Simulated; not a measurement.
**CF/CF (chair bilayer): band gap by G0W0 on PBEsol**

How far does one-shot GW move the PBEsol gap of CF/CF (chair bilayer)?

Program: an electronic-structure code. Level of theory: PBEsol, then G0W0 on it, plane waves, PAW. Results are calculated unless marked as measured.

Report form: the programs' logs are mostly left out.

### 1. Set-up

The cell holds 8 atoms: 4 C and 4 F. Cell: a = 2.610 Å, b = 2.610 Å, c = 45.600 Å, α = 90.0°, β = 90.0°, γ = 120.0°. Regions: layer 1 (CF), 4 atoms (2 C and 2 F); layer 2 (CF), 4 atoms (2 C and 2 F). Vacuum lies along c.

The start is a generated structure, not a measured one. The Coulomb interaction is cut off across the vacuum.

The logs state that the PAW files were generated under PBE.

### 2. Relaxing the structure

The structure is relaxed first.

This step: DFT, PBEsol-D3(BJ), plane waves, PAW; PAW set soft_1.

input.yaml reads:

```yaml
crystal:
  lattice:
    - [2.61, 0.0, 0.0]
    - [-1.305, 2.2603263039, 0.0]
    - [0.0, 0.0, 45.6]
  atoms:
    - { symbol: C, position: [0.3333333333, 0.6666666667, 0.4401315789] }
    - { symbol: C, position: [0.6666666667, 0.3333333333, 0.4291666667] }
    - { symbol: F, position: [0.3333333333, 0.6666666667, 0.4703947368] }
    - { symbol: F, position: [0.6666666667, 0.3333333333, 0.3989035087] }
    - { symbol: C, position: [0.6666666667, 0.3333333333, 0.5708333333] }
    - { symbol: C, position: [0.0, 0.0, 0.5598684211] }
    - { symbol: F, position: [0.6666666667, 0.3333333333, 0.6010964913] }
    - { symbol: F, position: [0.0, 0.0, 0.5296052632] }
  periodic: [true, true, false]
kpoints:
  mp_grid: { grid: [9, 9, 1] }
hamiltonian:
  xc: pbesol
  dispersion: d3bj
  pseudopotentials: { kind: paw, paw: { folder: soft_1 }, xc_functional: pbe }
scf:
  occupations: { method: fermi_dirac, width: 0.02 }
relax:
  f_tol: 0.01
  max_steps: 100
  cell: {}
output:
  write_density: true
  write_potential: true
  elf: true
  volumetric_format: npy
```

Launch:

```sh
$ dft run input.yaml --threads 4 --pin off --max-ram 17510MiB --backend cpu --events-out ev --progress --plain --runs-dir out
```

Wall time 13 s (4 threads of Arm Neoverse V2, shared host); peak memory 0.6 GiB; 45 s of CPU time.

Step by step:

```
step  energy less that of the first step (eV)  largest force component (eV/Å)  volume (Å³)
   1                                   0.0000                          0.7383       269.01
   2                                  -0.0551                          0.2569       265.44
   3                                  -0.0683                          0.0180       262.10
   4                                  -0.0679                          0.0134       262.67
   5                                  -0.0679                          0.0036       262.64
  6*                                  -0.0612                          0.0033       262.64
   7                                  -0.0617                          0.0123       262.35
   8                                  -0.0617                          0.0001       262.36
  9*                                  -0.0613                          0.0001       262.36
```

Relaxation steps marked * repeat the geometry before them on a plane-wave basis chosen anew for their cell, so energy and pressure can jump there.

Forces are held to the 12 operations that the run works with; a distortion that breaks them can't arise in this run.

```
cell as run  before  after  change
      a (Å)   2.610  2.578  -1.2 %
      b (Å)   2.610  2.578  -1.2 %
```

The atoms that moved most (Å, along periodic axes as changes of fractional coordinates times the final cell, across vacuum about the mean position):

```
atom     dx     dy      dz  length
  F7  0.000  0.000  -0.067   0.067
  F4  0.000  0.000   0.067   0.067
  C2  0.000  0.000   0.051   0.051
  C5  0.000  0.000  -0.051   0.051
  C1  0.000  0.000   0.044   0.044
  C6  0.000  0.000  -0.044   0.044
  F3  0.000  0.000   0.027   0.027
  F8  0.000  0.000  -0.027   0.027
```

The program's warnings for this run: xc potential rough in thin density.

### 3. Bands along the symmetry lines

Levels along a band path and on the mesh show where this functional puts the band edges.

This step: DFT, PBEsol, plane waves, PAW; PAW set soft_1.

The cell differs from the one that the last finished run ended in (c 45.600 → 41.400 Å).

input.yaml reads:

```yaml
crystal:
  lattice:
    - [2.5775055562, 0.0, 0.0]
    - [-1.2887527781, 2.2321852901, 0.0]
    - [0.0, 0.0, 41.4]
  atoms:
    - { symbol: C, position: [0.3333333333, 0.6666666667, 0.435123484] }
    - { symbol: C, position: [0.6666666667, 0.3333333333, 0.4232093919] }
    - { symbol: F, position: [0.3333333333, 0.6666666667, 0.4680511874] }
    - { symbol: F, position: [0.6666666667, 0.3333333333, 0.3902742307] }
    - { symbol: C, position: [0.6666666667, 0.3333333333, 0.5767906081] }
    - { symbol: C, position: [0.0, 0.0, 0.564876516] }
    - { symbol: F, position: [0.6666666667, 0.3333333333, 0.6097257693] }
    - { symbol: F, position: [0.0, 0.0, 0.5319488126] }
  periodic: [true, true, false]
kpoints:
  mp_grid: { grid: [9, 9, 1] }
  band_path:
    path:
      - [0, 0, 0]
      - [0.5, 0, 0]
      - [0.3333333333333, 0.3333333333333, 0]
      - [0, 0, 0]
    npoints: 10
hamiltonian:
  xc: pbesol
  pseudopotentials: { kind: paw, paw: { folder: soft_1 }, xc_functional: pbe }
scf:
  occupations: { method: fermi_dirac, width: 0.02 }
  n_extra_bands: 6
output:
  eigenvalues: true
  forces: true
  stress: true
  write_density: true
  write_potential: true
  elf: true
  volumetric_format: npy
```

The job ended after 2.9 s (4 threads; peak memory 0.56 GiB; 11 s of CPU time).

This step gave:

| Quantity | Value |
| --- | --- |
| filled bands | 22 |
| gap | 2.954 eV |
| valence top at | Γ |
| conduction bottom at | Γ |
| least direct gap | 2.954 eV |
| cell height | 41.4 Å |
| thickness between outer atoms | 9.085 Å |
| ionisation potential (top face) | 7.569 eV |
| electron affinity (top face) | 4.616 eV |

Over mesh and path the gap is 2.954 eV, direct, at k = Γ. The program's warnings for this run: xc potential rough in thin density.

The electronic bands at the labelled points (eV, zero at the top of the highest nominally filled band):

```
  point  band 19  band 20  band 21  band 22  band 23  band 24  band 25  band 26
      Γ    -0.01    -0.01     0.00     0.00     2.95     3.24     7.41     7.42
halfway    -2.59    -2.54    -0.96    -0.94     4.68     4.81     7.82     7.99
      M    -3.73    -3.70    -1.51    -1.48     5.33     5.35     8.84     8.87
halfway    -3.88    -3.84    -2.30    -2.28     7.30     7.37     9.08     9.18
      K    -3.82    -3.75    -3.15    -3.15     8.98     8.98     8.98     8.99
halfway    -2.62    -2.55    -1.60    -1.59     5.53     5.69     8.83     8.91
      Γ    -0.01    -0.01     0.00     0.00     2.95     3.24     7.43     7.43
```

Valence density in the ca plane at fractional y = 0.333, with atoms of C and F within 0.2 Å of it. It is the smooth field of the valence electrons, not physical close to the nuclei.

Ten steps, logarithmic in the rise over the least value, from '0' (0 e/Å³) to '9' (12 e/Å³), each cell a mean:
```
00000000000000000025654454321210000122234544
00000000000000000147975555311100000011135555
00000000000000000148986555310000000000135556
00000000000000000137875555311110000111135555
00000000000000000024543454322220000122234543
00000000000000000001222344323431001343234432
00000000000000000001111234334431001344334321
00000000000000000012222344323321001233234432
```
Columns run along c (16.0 Å, from fractional 0.21 to 0.60 of the cell), rows up along a (2.6 Å). Atoms in or near the plane, at fractional coordinates: C at (0.42, 0.67), F at (0.39, 0.67), C at (0.58, 0.67).

ELF in the ca plane at fractional y = 0.333, with atoms of C and F within 0.2 Å of it. It is the smooth field of the valence electrons, not physical close to the nuclei.

Ten even steps from '0' (0.00) to '9' (0.81), each cell a mean:
```
00000000000000000279984699511321001332159964
00000000000000000389887446400000000000047447
00000000000000000489779214400000000000044129
00000000000000000389987568500110000010048657
00000000000000000269973699513441001442159963
00000000000000000013321488426873003786248841
00000000000000000000000377437984004897347730
00000000000000000025531588525873003785258851
```
Columns run along c (16.0 Å, from fractional 0.21 to 0.60 of the cell), rows up along a (2.6 Å). Atoms in or near the plane, at fractional coordinates: C at (0.42, 0.67), F at (0.39, 0.67), C at (0.58, 0.67).

### 4. The quasiparticle correction

G0W0 replaces the xc potential by a self-energy built once from the orbitals of the start. Levels are corrected in the window of bands that the input names, at points of the mesh.

This step: G0W0 on PBEsol, plane waves, PAW; PAW set soft_1.

input.yaml, the sections that differ from step 3:

```yaml
kpoints:
  mp_grid: { grid: [6, 6, 1] }
scf:
  occupations: { method: fixed }
  convergence: { dr2_threshold: 1.0e-10 }
gw:
  n_empty_bands: 220
  ecut_chi: 55.0
  qp_bands: [v2, c2]
  qp_kpoints: band_edges
  screening: { model: contour_deformation }
# crystal, hamiltonian: as in step 3
# output: removed
```

The job ended after 25 s (4 threads; peak memory 1.1 GiB; 94 s of CPU time).

This step gave:

```yaml
bands_summed: 242
plane_waves_in_the_screening_matrix: 249
q_points_in_the_mesh: 36
g0w0_gap_over_the_corrected_points: 6.266 eV
k_of_the_valence_top: 0, 0, 0
k_of_the_conduction_bottom: 0, 0, 0
starting_gap_on_the_mesh: 2.953 eV
z_at_the_valence_top: 0.8321
z_at_the_conduction_bottom: 0.8513
least_direct_g0w0_gap_over_the_corrected_points: 6.266 eV
```

Over 4 of 7 irreducible mesh points the G0W0 gap is 6.266 eV, direct, at k = Γ. The PBEsol gap of this run on the mesh is 2.953 eV. The two states that bound the G0W0 gap lie that far apart at the start, so the correction of the gap is 6.266 − 2.953 = +3.313 eV. The start of this run differs from the step before in mesh (9×9×1 and 6×6×1).

Labels follow the order of the start: v1 is the top filled band, c1 the lowest empty one; levels that stay degenerate share a row, the window can cut a multiplet, doubted levels are not marked in this list, bands outside the window were not corrected, and the list may be a part of the corrected levels. Levels before and after the correction, in eV, zero at the valence-band top of each column:

```
           conduction bottom  valence top
Kohn-Sham               2.95         0.00
     G0W0               6.27         0.00
```

```
             level  occupation  energy (eV)
Kohn-Sham  Γ v2-v1           2        0.000
Kohn-Sham     Γ c1           0        2.953
Kohn-Sham     Γ c2           0        3.238
     G0W0  Γ v2-v1           2        0.000
     G0W0     Γ c1           0        6.266
     G0W0     Γ c2           0        6.661
```

The parts of the quasiparticle energy for the two states that bound the G0W0 gap, in eV on the run's own scale (QP = start + Σx + Σc − Vxc, with Σc at the quasiparticle energy):

```
             edge  k  band   start       Σx      Σc      Vxc      Z      QP
      valence top  Γ    21  −7.568  −25.612   3.343  −21.045  0.832  −8.793
conduction bottom  Γ    23  −4.615  −11.078  −3.587  −16.753  0.851  −2.527
```

### 5. Side by side

Each gap is the least one over the points named; times are wall times on shared hosts, not benchmarks. A G0W0 time includes the run's own self-consistent start. Rows marked * are further runs, not shown as steps, whose inputs differ from the G0W0 step on the same start in the columns given; solver thresholds can differ too.

```
       level   mesh       files, cutoff  bands summed, screening                          points  gap (eV)  valence top  conduction bottom  least direct gap (eV)   time
      PBEsol  9×9×1  soft_1 PAW, 420 eV                        -                   mesh and path     2.954            Γ                  Γ                  2.954  2.9 s
G0W0@PBEsol*  6×6×1  soft_1 PAW, 420 eV               110, 30 eV  4 of 7 irreducible mesh points     6.637            Γ                  Γ                  6.637   10 s
 G0W0@PBEsol  6×6×1  soft_1 PAW, 420 eV               242, 55 eV  4 of 7 irreducible mesh points     6.266            Γ                  Γ                  6.266   25 s
```

### 6. What came out

| Property | Result |
| --- | --- |
| PBEsol gap over mesh and path | 2.954 eV, direct, at k = Γ |
| G0W0@PBEsol gap over 4 of 7 irreducible mesh points | 6.266 eV, direct, at k = Γ |
| GW settings | 6×6×1 mesh, 220 empty bands, screening to 55 eV, PAW set soft_1 files |
| known limits | finite bands, screening cutoff and k mesh; no spin-orbit coupling in G0W0; screening cutoff under 40 eV in some runs |

**Reading.** Over 4 of 7 irreducible mesh points the G0W0 gap is 6.266 eV, direct, at k = Γ. The PBEsol gap of this run on the mesh is 2.953 eV. The two states that bound the G0W0 gap lie that far apart at the start, so the correction of the gap is 6.266 − 2.953 = +3.313 eV. The valence state moves by −8.793 − (−7.568) = −1.225 eV and the conduction state by −2.527 − (−4.615) = +2.088 eV, on the run's own scale; with 110 bands the edge states move by −1.342 and +2.343 eV, so the split between the edges depends on the bands and cutoff. Both edges that PBEsol shows over mesh and path lie at k points where levels were corrected. Levels at other points were not corrected, so a lower G0W0 gap elsewhere in the zone is not ruled out. From 110 bands and 30 eV to 242 bands and 55 eV the gap moves by 6.266 − 6.637 = −0.371 eV; bands and screening cutoff rise together, so their parts are not told apart. Two runs can't test a law of convergence, so the limit is not known. The G0W0 runs are scalar-relativistic. No pair of G0W0 runs that differ in the mesh alone is shown (6×6×1 is a supercell whose nearest images lie 15 Å apart), so the error from the mesh is not known here. G0W0 is shown with one set of atomic data (soft_1 PAW), so the error from the files is not known here. A screening cutoff under 40 eV is crude: G0W0@PBEsol with 110 bands at 30 eV.

[Paths, hosts, dates, memory and timing lines, banners, echoed tables and standing remarks are left out of the program output.]

[Logs are printed without paths, hosts, clocks, repeated set-up lines and the standing remarks that a program may print on its own settings, such as how far it seeks lower states.]

[Runs of the session that timed out or met a known fault of the program may be left out.]

[Cells called generated may have been cut or substituted from an entry of the Crystallography Open Database or the Materials Project.]

[Hosts, paths, dates, database ids (printed as entryN), source tags and the programs' standing remarks are cut or masked in the printed files.]
